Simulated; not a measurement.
Computed results, one entry a study.

**Au(111) / 5.0 Å / 1 layer Ag(111) / 4.5 Å / Au(111) under bias**

The cell holds 23 atoms: 22 Au and 1 Ag. Cell: a = 2.884 Å, b = 2.884 Å, c = 70.592 Å, α = 90.0°, β = 90.0°, γ = 120.0°. It derives from Au and Ag. Regions: left lead, 11 atoms (11 Au); right lead, 11 atoms (11 Au); film, 1 atom (1 Ag). Vacuum lies along c.

```yaml
method: plane-wave DFT, PBE, PAW files; density and current solved under bias between two reservoirs (Landauer), atoms on ideal sites
program: unnamed code
settings_of_one_run: cutoff 420 eV, 8×8×1 k-mesh, Fermi-Dirac occupations, smearing width 0.1 eV, lead face Au(111), film Ag(111), film layers 1, gap left 5 Å, gap right 4.5 Å
cost: 2 runs, 14 min in all on 4 threads of Arm Neoverse V1, shared host (the runs of this entry)
notes: The program’s warnings: xc potential rough in thin density. On every other k-point the current with the probe differs by up to 7.5 % (at 0.5 V), a sign, though no proof, that the mesh serves. Spin-orbit coupling is left out, which matters for Au.
conductance_at_0_v_with_the_probe: 5.3e12 S/m²
current_density_at_0p5_v_with_the_probe: 3.14e12 A/m²
voltage_drop_at_0p5_v_with_the_probe: 0.494 V
```

With the voltage probe the junction passes 3.1e12 A/m² at 0.5 V and has a conductance of 5.3e12 S/m² at 0 V. With 0.0049 G0 per surface cell the junction is in the tunnelling regime.

[Logs are printed without paths, hosts, clocks, repeated set-up lines and the standing remarks that a program may print on its own settings, such as how far it seeks lower states.]

[Hosts, paths, dates, database ids (printed as entryN), source tags and the programs' standing remarks are cut or masked in the printed files.]
